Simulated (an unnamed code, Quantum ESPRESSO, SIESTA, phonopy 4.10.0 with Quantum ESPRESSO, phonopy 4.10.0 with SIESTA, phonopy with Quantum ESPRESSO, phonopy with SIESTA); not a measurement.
## SrHf (Pm-3m): converging finite-displacement phonons

Wanted: convergence of finite-displacement phonons of SrHf (Pm-3m).

Main program and level: Quantum ESPRESSO 7.5; DFT LDA, plane waves, GBRV ultrasoft pseudopotentials (first level).

The structure was built from a prototype and need not be the compound's stable phase.

## (1) The starting structure

Symmetry: Pm-3m, No. 221, cubic system. The conventional cell has a = 4.188 Å, b = 4.188 Å, c = 4.188 Å, α = 90.00°, β = 90.00°, γ = 90.00°. Nearest to Hf lie 8 Sr at 3.63 Å. Sr has 8 Hf at 3.63 Å nearest. Farther neighbours are not listed.

## (2) A first look

A cheap run with smearing and empty bands tells whether the crystal has a gap, which sets the smearing width and the k meshes later on.

This step: DFT LDA, scalar-relativistic, plane waves, PAW; PAW set soft_1 (unnamed code).

File input.yaml:

```yaml
crystal:
  lattice:
    - [4.18762419, 0.0, 0.0]
    - [0.0, 4.18762419, 0.0]
    - [0.0, 0.0, 4.18762419]
  atoms:
    - { symbol: Hf, position: [0.0, 0.0, 0.0] }
    - { symbol: Sr, position: [0.5, 0.5, 0.5] }
kpoints:
  mp_grid: { grid: [4, 4, 4] }
hamiltonian:
  xc: lda
  pseudopotentials: { kind: paw, paw: { folder: soft_1 }, xc_functional: pbe }
scf:
  occupations: { method: gaussian, width: 0.1 }
output:
  forces: true
  stress: true
  eigenvalues: true
```

Started as:

```bash
$ dft run input.yaml --threads 2 --pin off --max-ram 5120MiB --backend cpu --events-out ev --progress --plain --runs-dir out
```

Numbers of over 12 decimals in the logs are rounded to 6 here.

Log:

```text
Engine: dft, aarch64-unknown-linux-gnu
Pseudopotentials: kind: paw
Pseudopotential: Hf, paw, valence charge 26, recommended cutoff 420 eV (normal), soft_1/Hf.paw
Pseudopotential: Sr, paw, valence charge 10, recommended cutoff 420 eV (normal), soft_1/Sr.paw
Functional definition: SPW92
  exchange = slater_x
  correlation = pw_c
Crystal: 2 atoms, lattice volume = 73.435 Å³
Basis set: ecut = 420 eV, 1365 PW (Γ)
Bands: 22, of which v1, the nominal top of the filled ones, is band 18 counted from 1 (17 counted from 0)
Symmetry: 48 space group operations
Space group: Pm-3m (ITA 221), of the structure as read, at distance tolerance 4.2e-5 Å
k-points: 10 of 64
Non-local potential: Hf, projectors of the file, l = 0: 3, l = 1: 2, l = 2: 2, l = 3: 3
Non-local potential: Sr, projectors of the file, l = 0: 3, l = 1: 2, l = 2: 2
PAW form: soft (Blöchl's): semilocal exchange-correlation on the pseudo side does not see the compensation charge
[...]
E_ewald      = -4502.441406
  E_core_change = 2.751223  (= ΣΔE_core)
  E_smearing   = -0.036770  (= −TS)
  E_closure    = 0.000000  (closes the sum)
  Σ components = -18919.412169   (vs F -18919.412169, Δ=0.00e0)
--- Forces (eV/Å), atoms counted from 1 ---
  atom   1  Hf    -0.00000000    -0.00000000    -0.00000000
  atom   2  Sr    -0.00000000    -0.00000000     0.00000000
  max |Σ_I F_I| component: 2.70e-30 eV/Å
--- Stress (GPa, compression-positive) ---
       -6.760583       0.000000       0.000000
        0.000000      -6.760583       0.000000
        0.000000       0.000000      -6.760583
  P = ⅓ Tr σ = -6.7606 GPa (-67.606 kbar)
--- Band table (eV; the first three rows and the last of 10) ---
  k-point 0: bands = [... 14 lower, -4.3067, 3.9025, 7.7556, 7.7556, 10.0672, 10.0672, 10.0672, 12.7345]
  k-point 1: bands = [... 14 lower, -4.3067, 4.6183, 7.9027, 8.1091, 9.8688, 9.8688, 10.2561, 11.6300]
  k-point 2: bands = [... 14 lower, -4.3066, 5.9959, 7.0670, 8.6627, 9.7007, 9.7007, 10.4828, 10.7224]
  k-point 9: bands = [... 14 lower, -4.3090, 8.6087, 8.6087, 8.6087, 8.9849, 8.9849, 8.9849, 10.1982]
[key lines of the parts left out:]
SCF converged after 9 iterations
Free energy (F): -18919.412169 eV
Fermi energy:    8.790885 eV
```

The job ended after 0.85 s (2 threads of Arm Neoverse V1, shared host; peak memory 0.3 GiB; 1.5 s of CPU time).

Worked out from the results:

```
pressure          : -6.761 GPa
volume per atom   : 36.72 Å³
gap on the k-mesh : 0 eV
```

No gap opens on this mesh, so smearing is kept; the start stands at -6.8 GPa.

## (3) The level's own cell, Quantum ESPRESSO LDA

A level has its own equilibrium cell, which is sought here; levels that aren't relaxed below take the first one's cell. Plane waves with GBRV ultrasoft potentials: the basis doesn't move with the atoms and converges with the cutoff.

This step: DFT LDA, plane waves, GBRV ultrasoft pseudopotentials (Quantum ESPRESSO 7.5).

File relax.py:

```python
import os
import numpy as np
from ase.io import read, write
from ase.calculators.espresso import Espresso, EspressoProfile
from ase.constraints import FixSymmetry
from ase.optimize import BFGS
from ase.filters import FrechetCellFilter

def calculator(label):
    return Espresso(profile=EspressoProfile(command='mpirun -n 2 pw.x -nk 2', pseudo_dir=os.path.abspath('pseudo')), directory=label,
                    pseudopotentials={'Hf': 'Hf.upf', 'Sr': 'Sr.upf'}, kpts=(10, 10, 10),
                    input_data=dict(ecutwfc=54.0, ecutrho=324.0, occupations='smearing', smearing='fd', degauss=0.00735, conv_thr=1e-10,
                                    mixing_beta=0.7, electron_maxstep=200, tprnfor=True, tstress=True))

atoms = read('POSCAR')
atoms.set_constraint(FixSymmetry(atoms, symprec=1e-3))
atoms.calc = calculator('relax')
opt = BFGS(FrechetCellFilter(atoms), trajectory='relax.traj')
if not opt.run(fmax=0.002, steps=80):
    raise RuntimeError('relaxation not converged')
print('cell', atoms.cell.cellpar().round(4), 'volume per atom', round(atoms.get_volume() / len(atoms), 4))
```

File POSCAR:

```
Hf Sr
 1.0000000000000000
     4.1876241900000002    0.0000000000000000    0.0000000000000000
     0.0000000000000000    4.1876241900000002    0.0000000000000000
     0.0000000000000000    0.0000000000000000    4.1876241900000002
 Hf  Sr 
   1   1
Direct
  0.0000000000000000  0.0000000000000000  0.0000000000000000
  0.5000000000000000  0.5000000000000000  0.5000000000000000
```

Started as:

```bash
$ python relax.py
```

Log:

```text
[clock times left out]
Step          Energy          fmax
BFGS:    0    -3110.498205        1.477280
BFGS:    1    -3110.586686        1.322320
BFGS:    2    -3110.872785        0.362511
BFGS:    3    -3110.890769        0.053531
BFGS:    4    -3110.891138        0.001757
cell [ 3.8513  3.8513  3.8513 90.     90.     90.    ] volume per atom 28.563
```

The steps of the relaxation:

| step | energy less that of the first step (eV) | volume (Å³) |
| --- | --- | --- |
| 1 | 0.0000 | 73.43 |
| 2 | -0.0885 | 71.15 |
| 3 | -0.3746 | 54.30 |
| 4 | -0.3926 | 57.55 |
| 5 | -0.3929 | 57.13 |

```csv
"conventional cell, symmetrised",before,after,change
a (Å),4.188,3.851,-8.0 %
b (Å),4.188,3.851,-8.0 %
c (Å),4.188,3.851,-8.0 %
volume (Å³/atom),36.72,28.56,-22.2 %
```

Final coordinates:

```cif
data_structure
_symmetry_space_group_name_H-M 'P 1'
_symmetry_Int_Tables_number 1
_cell_length_a 3.8513
_cell_length_b 3.8513
_cell_length_c 3.8513
_cell_angle_alpha 90.000
_cell_angle_beta 90.000
_cell_angle_gamma 90.000
_cell_volume 57.13
loop_
_atom_site_label
_atom_site_type_symbol
_atom_site_fract_x
_atom_site_fract_y
_atom_site_fract_z
_atom_site_occupancy
Hf1 Hf 0.00000 0.00000 0.00000 1
Sr2 Sr 0.50000 0.50000 0.50000 1
```

Numbers from this step:

```
volume per atom : 28.56 Å³
```

The cutoff is raised for this step, since the stress converges more slowly than the forces and a low one would shrink the cell.

## (4) Displaced cells, Quantum ESPRESSO LDA (own cell)

At the zone centre all cells move alike, so single atoms of the unit cell are moved, by 0.02 Å along the few directions that symmetry leaves unlike. A plane-wave run of another program serves as the yardstick of the series.

File forces.py:

```python
import os
import numpy as np
from ase.io import read, write
from ase.calculators.espresso import Espresso, EspressoProfile
from glob import glob

def calculator(label):
    return Espresso(profile=EspressoProfile(command='mpirun -n 2 pw.x -nk 2', pseudo_dir=os.path.abspath('pseudo')), directory=label,
                    pseudopotentials={'Hf': 'Hf.upf', 'Sr': 'Sr.upf'}, kpts=(10, 10, 10),
                    input_data=dict(ecutwfc=40.0, ecutrho=240.0, occupations='smearing', smearing='fd', degauss=0.00735, conv_thr=1e-10,
                                    mixing_beta=0.7, electron_maxstep=200, tprnfor=True, tstress=False))

forces = []
for name in sorted(glob('POSCAR-*')):
    atoms = read(name, format='vasp')
    atoms.calc = calculator(name.replace('POSCAR', 'disp'))
    forces.append(atoms.get_forces())
    print(name, 'energy', round(atoms.get_potential_energy(), 6), 'eV  largest force', round(float(abs(forces[-1]).max()), 5), 'eV/A', flush=True)
np.save('forces.npy', np.array(forces))
```

File POSCAR:

```
Hf Sr
 1.0000000000000000
     3.8513327999999998    0.0000000000000000    0.0000000000000000
     0.0000000000000000    3.8513327999999998    0.0000000000000000
     0.0000000000000000    0.0000000000000000    3.8513327999999998
 Hf  Sr 
   1   1
Direct
  0.0000000000000000  0.0000000000000000  0.0000000000000000
  0.5000000000000000  0.5000000000000000  0.5000000000000000
```

File displace.py:

```python
import phonopy
from phonopy.interface.calculator import read_crystal_structure, write_supercells_with_displacements

cell, info = read_crystal_structure('POSCAR', interface_mode='vasp')
ph = phonopy.Phonopy(cell, supercell_matrix=[1, 1, 1], primitive_matrix='P')
ph.generate_displacements(distance=0.02)
write_supercells_with_displacements('vasp', ph.supercell, ph.supercells_with_displacements)
ph.save('phonopy_disp.yaml')
print(len(ph.supercells_with_displacements), 'displaced supercells of', len(ph.supercell), 'atoms')
```

Started as:

```bash
$ python displace.py
$ python forces.py
```

Log:

```text
POSCAR-001 energy -3110.871227 eV  largest force 0.07286 eV/A
POSCAR-002 energy -3110.87118 eV  largest force 0.07283 eV/A
```

The largest force component is 0.073 eV/Å. The forces are taken at 40 Ry, well under the cutoff of the relaxation, so they carry a larger basis error.

## (5) From forces to phonons, Quantum ESPRESSO LDA (own cell)

Forces over shifts give the constants, symmetry fills in the rest, and the drift of the forces is removed so that the acoustic modes vanish at Γ.

File phonons.py:

```python
import numpy as np
import phonopy

ph = phonopy.load('phonopy_disp.yaml', produce_fc=False, is_nac=False)
f = np.load('forces.npy')
ph.forces = f - f.mean(axis=1, keepdims=True)
ph.produce_force_constants()
ph.symmetrize_force_constants()
ph.run_qpoints([[0, 0, 0]])
print('THz', np.round(ph.qpoints.frequencies[0], 3))
ph.set_irreps([0, 0, 0], degeneracy_tolerance=0.05)
ph.show_irreps()
```

Started as:

```bash
$ python phonons.py
```

Log:

```text
THz [-0.    -0.    -0.     3.892  3.892  3.892]

-------------------------------
  Irreducible representations
-------------------------------
q-point: [0. 0. 0.]
Point group: m-3m
Point group at q-point: m-3m

Original rotation matrices:

     1         2         3         4         5         6
 --------  --------  --------  --------  --------  --------
  1  0  0  -1  0  0   0 -1  0   0  1  0  -1  0  0   1  0  0
  0  1  0   0 -1  0   1  0  0  -1  0  0   0 -1  0   0  1  0
  0  0  1   0  0 -1   0  0  1   0  0 -1   0  0  1   0  0 -1

     7         8         9        10        11        12
 --------  --------  --------  --------  --------  --------
  0  1  0   0 -1  0   1  0  0  -1  0  0   0 -1  0   0  1  0
 -1  0  0   1  0  0   0 -1  0   0  1  0  -1  0  0   1  0  0
  0  0  1   0  0 -1   0  0 -1   0  0  1   0  0 -1   0  0  1

    13        14        15        16        17        18
 --------  --------  --------  --------  --------  --------
 -1  0  0   1  0  0   0  1  0   0 -1  0   0  0  1   0  0 -1
  0  1  0   0 -1  0   1  0  0  -1  0  0   1  0  0  -1  0  0
  0  0 -1   0  0  1   0  0 -1   0  0  1   0  1  0   0 -1  0

    19        20        21        22        23        24
 --------  --------  --------  --------  --------  --------
  0  0  1   0  0 -1   0  0  1   0  0 -1   0  0  1   0  0 -1
  0 -1  0   0  1  0  -1  0  0   1  0  0   0  1  0   0 -1  0
  1  0  0  -1  0  0   0 -1  0   0  1  0  -1  0  0   1  0  0

    25        26        27        28        29        30
 --------  --------  --------  --------  --------  --------
  0  0 -1   0  0  1   0  0 -1   0  0  1   0  0 -1   0  0  1
  1  0  0  -1  0  0   0 -1  0   0  1  0  -1  0  0   1  0  0
  0 -1  0   0  1  0  -1  0  0   1  0  0   0  1  0   0 -1  0

    31        32        33        34        35        36
 --------  --------  --------  --------  --------  --------
  0  0 -1   0  0  1   0  1  0   0 -1  0   1  0  0  -1  0  0
[...]
37        38        39        40        41        42
 --------  --------  --------  --------  --------  --------
[...]
43        44        45        46        47        48
 --------  --------  --------  --------  --------  --------
[...]
Transformation matrix:

 1.000  0.000  0.000
 0.000  1.000  0.000
 0.000  0.000  1.000

Rotation matrices after transformation matrix:

     E         i        C4        S4       C4^2       sgh
 --------  --------  --------  --------  --------  --------
[...]
C4        S4       C4^2       sgh       C2        sgd
 --------  --------  --------  --------  --------  --------
[...]
C4^2       sgh       C2        sgd       C3        S6
 --------  --------  --------  --------  --------  --------
[...]
C2        sgd       C3        S6        C4        S4
 --------  --------  --------  --------  --------  --------
[...]
C3        S6        C2        sgd       C3        S6
 --------  --------  --------  --------  --------  --------
[...]
C4        S4        C3        S6        C4        S4
 --------  --------  --------  --------  --------  --------
[...]
0  1  0   0 -1  0   0  0  1   0  0 -1   0  0  1   0  0 -1
  1  0  0  -1  0  0   1  0  0  -1  0  0   0 -1  0   0  1  0

    C3        S6        C2        sgd       C3        S6
 --------  --------  --------  --------  --------  --------
  0 -1  0   0  1  0  -1  0  0   1  0  0   0 -1  0   0  1  0
  0  0  1   0  0 -1   0  0  1   0  0 -1   0  0 -1   0  0  1
 -1  0  0   1  0  0   0  1  0   0 -1  0   1  0  0  -1  0  0

    C2        sgd       C3        S6        C4        S4
 --------  --------  --------  --------  --------  --------
 -1  0  0   1  0  0   0  1  0   0 -1  0   1  0  0  -1  0  0
  0  0 -1   0  0  1   0  0 -1   0  0  1   0  0 -1   0  0  1
  0 -1  0   0  1  0  -1  0  0   1  0  0   0  1  0   0 -1  0

Character table:

  1 (  -0.000): T1u
    ( 3,   0.0) ( 3, 180.0) ( 1,   0.0) ( 1, 180.0) ( 1, 180.0) ( 1,   0.0)
    ( 1,   0.0) ( 1, 180.0) ( 1, 180.0) ( 1,   0.0) ( 1, 180.0) ( 1,   0.0)
    ( 1, 180.0) ( 1,   0.0) ( 1, 180.0) ( 1,   0.0) ( 0,   0.0) ( 0,   0.0)
    ( 1, 180.0) ( 1,   0.0) ( 0,   0.0) ( 0,   0.0) ( 1,   0.0) ( 1, 180.0)
    ( 0,   0.0) ( 0,   0.0) ( 1, 180.0) ( 1,   0.0) ( 0,   0.0) ( 0,   0.0)
    ( 1,   0.0) ( 1, 180.0) ( 0,   0.0) ( 0,   0.0) ( 1,   0.0) ( 1, 180.0)
    ( 0,   0.0) ( 0,   0.0) ( 1, 180.0) ( 1,   0.0) ( 0,   0.0) ( 0,   0.0)
    ( 1, 180.0) ( 1,   0.0) ( 0,   0.0) ( 0,   0.0) ( 1,   0.0) ( 1, 180.0)

  4 (   3.892): T1u
    ( 3,   0.0) ( 3, 180.0) ( 1,   0.0) ( 1, 180.0) ( 1, 180.0) ( 1,   0.0)
    ( 1,   0.0) ( 1, 180.0) ( 1, 180.0) ( 1,   0.0) ( 1, 180.0) ( 1,   0.0)
    ( 1, 180.0) ( 1,   0.0) ( 1, 180.0) ( 1,   0.0) ( 0,   0.0) ( 0,   0.0)
    ( 1, 180.0) ( 1,   0.0) ( 0,   0.0) ( 0,   0.0) ( 1,   0.0) ( 1, 180.0)
    ( 0,   0.0) ( 0,   0.0) ( 1, 180.0) ( 1,   0.0) ( 0,   0.0) ( 0,   0.0)
    ( 1,   0.0) ( 1, 180.0) ( 0,   0.0) ( 0,   0.0) ( 1,   0.0) ( 1, 180.0)
    ( 0,   0.0) ( 0,   0.0) ( 1, 180.0) ( 1,   0.0) ( 0,   0.0) ( 0,   0.0)
    ( 1, 180.0) ( 1,   0.0) ( 0,   0.0) ( 0,   0.0) ( 1,   0.0) ( 1, 180.0)
```

Numbers from this step:

```
highest optical zone-centre mode (no LO-TO term) : 129.8 cm⁻¹
lowest optical zone-centre mode                  : 129.8 cm⁻¹
```

No LO-TO term; unit eigenvectors of the mass-weighted matrix. The modes at Γ (shares of kinetic energy by element, %):

```csv
mode,frequency (cm⁻¹),symmetry,Hf %,Sr %
1,0.0,T1u,67,33
2,0.0,T1u,67,33
3,0.0,T1u,67,33
4,129.8,T1u,33,67
5,129.8,T1u,33,67
6,129.8,T1u,33,67
```

Displacements in mode 6 (129.8 cm⁻¹), the largest set to 1:
```
Hf1 -0.49  0.00  0.00
Sr2  1.00  0.00  0.00
```

The lowest optical mode at Γ lies at 130 cm⁻¹.

## (6) Displaced cells, basis TZP

Each added shell lets the density follow the moving atom better, at a higher cost. Strictly confined atomic orbitals (TZP) keep the basis small; forces then carry an error of the basis and a ripple from the real-space grid.

This step: DFT LDA, numerical atomic orbitals (TZP), PseudoDojo norm-conserving pseudopotentials converted to PSML (SIESTA 5.4.2).

File forces.py:

```python
import os
import numpy as np
from ase.io import read, write
from ase.units import Rydberg
from ase.calculators.siesta import Siesta
from ase.calculators.siesta.parameters import Species
from glob import glob

def calculator(label):
    return Siesta(label='siesta', directory=label, command='mpirun -n 2 siesta < PREFIX.fdf > PREFIX.out', xc='PW92', basis_set='TZP',
                  energy_shift=0.01 * Rydberg, mesh_cutoff=800 * Rydberg, spin='non-polarized', pseudo_path=os.path.abspath('pseudo'), symlink_pseudos=True,
                  species=[Species(symbol=e, basis_set='TZP', pseudopotential=e + '.psml') for e in ['Hf', 'Sr']],
                  fdf_arguments={'kgrid.MonkhorstPack': ['12 0 0 0.0', '0 12 0 0.0', '0 0 12 0.0'], 'SCF.DM.Tolerance': 1e-6, 'MaxSCFIterations': 200, 'SCF.MustConverge': True,
                                 'ElectronicTemperature': '0.1 eV', 'SCF.Mixer.Weight': 0.2, 'SCF.Mixer.History': 8, 'Diag.ParallelOverK': True,
                                 'Grid.CellSampling': ['0.5 0.5 0.0', '0.5 0.0 0.5', '0.0 0.5 0.5']})

forces = []
for name in sorted(glob('POSCAR-*')):
    atoms = read(name, format='vasp')
    atoms.calc = calculator(name.replace('POSCAR', 'disp'))
    forces.append(atoms.get_forces())
    print(name, 'energy', round(atoms.get_potential_energy(), 6), 'eV  largest force', round(float(abs(forces[-1]).max()), 5), 'eV/A', flush=True)
np.save('forces.npy', np.array(forces))
```

POSCAR is that of step 4.

displace.py is that of step 4.

Started as:

```bash
$ python displace.py
$ python forces.py
```

Log:

```text
POSCAR-001 energy -2463.406952 eV  largest force 0.12281 eV/A
POSCAR-002 energy -2463.406955 eV  largest force 0.12281 eV/A
```

The largest force component is 0.12 eV/Å.

## (7) From forces to phonons, basis TZP

phonons.py is that of step 5.

Started as:

```bash
$ python phonons.py
```

Log:

```text
THz [-0.    -0.     0.     5.052  5.052  5.052]

-------------------------------
  Irreducible representations
-------------------------------
q-point: [0. 0. 0.]
Point group: m-3m
Point group at q-point: m-3m

Original rotation matrices:

     1         2         3         4         5         6
 --------  --------  --------  --------  --------  --------
  1  0  0  -1  0  0   0 -1  0   0  1  0  -1  0  0   1  0  0
  0  1  0   0 -1  0   1  0  0  -1  0  0   0 -1  0   0  1  0
  0  0  1   0  0 -1   0  0  1   0  0 -1   0  0  1   0  0 -1

     7         8         9        10        11        12
 --------  --------  --------  --------  --------  --------
[...]
13        14        15        16        17        18
 --------  --------  --------  --------  --------  --------
[...]
37        38        39        40        41        42
[...]
43        44        45        46        47        48
[...]
Transformation matrix:

 1.000  0.000  0.000
 0.000  1.000  0.000
 0.000  0.000  1.000

[...]
C4        S4       C4^2       sgh       C2        sgd
[...]
C4^2       sgh       C2        sgd       C3        S6
[...]
C2        sgd       C3        S6        C4        S4
[...]
C3        S6        C2        sgd       C3        S6
[...]
C4        S4        C3        S6        C4        S4
[...]
C3        S6        C2        sgd       C3        S6
 --------  --------  --------  --------  --------  --------
[...]
C2        sgd       C3        S6        C4        S4
 --------  --------  --------  --------  --------  --------
[...]
0  0 -1   0  0  1   0  0 -1   0  0  1   0  0 -1   0  0  1
  0 -1  0   0  1  0  -1  0  0   1  0  0   0  1  0   0 -1  0

Character table:

  1 (  -0.000): T1u
    ( 3,   0.0) ( 3, 180.0) ( 1,   0.0) ( 1, 180.0) ( 1, 180.0) ( 1,   0.0)
    ( 1,   0.0) ( 1, 180.0) ( 1, 180.0) ( 1,   0.0) ( 1, 180.0) ( 1,   0.0)
    ( 1, 180.0) ( 1,   0.0) ( 1, 180.0) ( 1,   0.0) ( 0,   0.0) ( 0,   0.0)
[...]
4 (   5.052): T1u
[...]
( 0,   0.0) ( 0,   0.0) ( 1, 180.0) ( 1,   0.0) ( 0,   0.0) ( 0,   0.0)
    ( 1, 180.0) ( 1,   0.0) ( 0,   0.0) ( 0,   0.0) ( 1,   0.0) ( 1, 180.0)
```

The highest optical mode goes from 130 cm⁻¹ in the first run to 169 cm⁻¹ in the same cell.

## (8) Side by side: Quantum ESPRESSO LDA GBRV ultrasoft 40 (own cell) and SIESTA LDA TZP

Both runs label their modes, so like is set beside like.

Numbers from this step:

```
root-mean-square difference : 38.69 cm⁻¹
largest difference          : 38.69 cm⁻¹
```

Optical modes, paired by symmetry label. Frequencies side by side, by row:

```
q (reciprocal lattice)  mode  Quantum ESPRESSO LDA GBRV ultrasoft 40 (own cell) (cm⁻¹)  SIESTA LDA TZP (cm⁻¹)
                 0 0 0     4                                                     129.8                  168.5
                 0 0 0     5                                                     129.8                  168.5
                 0 0 0     6                                                     129.8                  168.5
```

The largest difference on the solved modes is 38.7 cm⁻¹, 30 % of the first level's highest frequency, on a mode that goes from 130 to 169 cm⁻¹.

(Part 1 of 3 ends here.)

[Host names and launcher messages were left out of these logs when they were recorded.]

[Logs are printed without paths, hosts, clocks, repeated set-up lines and the standing remarks that a program may print on its own settings, such as how far it seeks lower states.]

[Hosts, paths, dates, database ids (printed as entryN), source tags and the programs' standing remarks are cut or masked in the printed files.]
